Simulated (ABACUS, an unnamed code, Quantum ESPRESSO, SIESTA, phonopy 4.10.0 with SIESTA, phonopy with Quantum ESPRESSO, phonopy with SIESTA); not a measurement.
## CsCdH3 (Pm-3m): modes at Γ in several programs: from forces to phonons, SIESTA LDA DZP

phonopy 4.10.0 with SIESTA 5.4.2; DFT LDA, numerical atomic orbitals (DZP), PseudoDojo norm-conserving pseudopotentials converted to PSML.

The structure was built from a prototype and need not be the compound's stable phase.

The structure is cubic, space group Pm-3m (No. 221). The conventional cell has a = 4.162 Å, b = 4.162 Å, c = 4.162 Å, α = 90.00°, β = 90.00°, γ = 90.00°. Nearest to Cs lie 12 H at 2.94 Å. Nearest to Cd lie 6 H at 2.08 Å. Nearest to H lie 2 Cd at 2.08 Å and 4 Cs at 2.94 Å and 8 H at 2.94 Å. Farther neighbours are not listed.

Numbers from this step:

```yaml
highest_optical_zone_centre_mode_no_lo_to_term: 990.1 cm⁻¹
lowest_optical_zone_centre_mode: 105.0 cm⁻¹
```

No LO-TO term; unit eigenvectors of the mass-weighted matrix. Modes at Γ, with each element's share of the kinetic energy:

```
mode  frequency (cm⁻¹)  symmetry  Cs %  Cd %  H %
   1               0.0       T1u    54    45    1
   2               0.0       T1u    54    45    1
   3               0.0       T1u    54    45    1
   4             105.0       T1u    45    55    0
   5             105.0       T1u    45    55    0
   6             105.0       T1u    45    55    0
   7             611.9       T1u     2     0   98
   8             611.9       T1u     2     0   98
   9             611.9       T1u     2     0   98
  10             758.6       T2u     0     0  100
  11             758.6       T2u     0     0  100
  12             758.6       T2u     0     0  100
  13             990.1       T1u     0     0  100
  14             990.1       T1u     0     0  100
  15             990.1       T1u     0     0  100
```

The highest optical mode goes from 950 cm⁻¹ in the first level to 990 cm⁻¹ in the same cell.

**Question.** Which input gives these results?

The system, level and task follow from the heading and the kind of results. Meshes, cutoffs and thresholds can't be read from the results; these are the ones that the run used.

phonons.py reads:

```python
import numpy as np
import phonopy

ph = phonopy.load('phonopy_disp.yaml', produce_fc=False, is_nac=False)
f = np.load('forces.npy')
ph.forces = f - f.mean(axis=1, keepdims=True)
ph.produce_force_constants()
ph.symmetrize_force_constants()
ph.run_qpoints([[0, 0, 0]])
print('THz', np.round(ph.qpoints.frequencies[0], 3))
ph.set_irreps([0, 0, 0], degeneracy_tolerance=0.05)
ph.show_irreps()
```

On the command line:

```console
python phonons.py
```

Cost of the run (SIESTA, forces on displaced supercells, LDA, CsCdH3, 5 atoms, k-mesh 8×8×8, basis DZP, supercell 1×1×1): 6.1 min of wall time on 2 threads of Intel Xeon 6975P-C (Granite Rapids), shared host.

[Host names and launcher messages were left out of these logs when they were recorded.]

[Logs are printed without paths, hosts, clocks, repeated set-up lines and the standing remarks that a program may print on its own settings, such as how far it seeks lower states.]

[Hosts, paths, dates, database ids (printed as entryN), source tags and the programs' standing remarks are cut or masked in the printed files.]

[This study's Quantum ESPRESSO runs used version 7.5.]
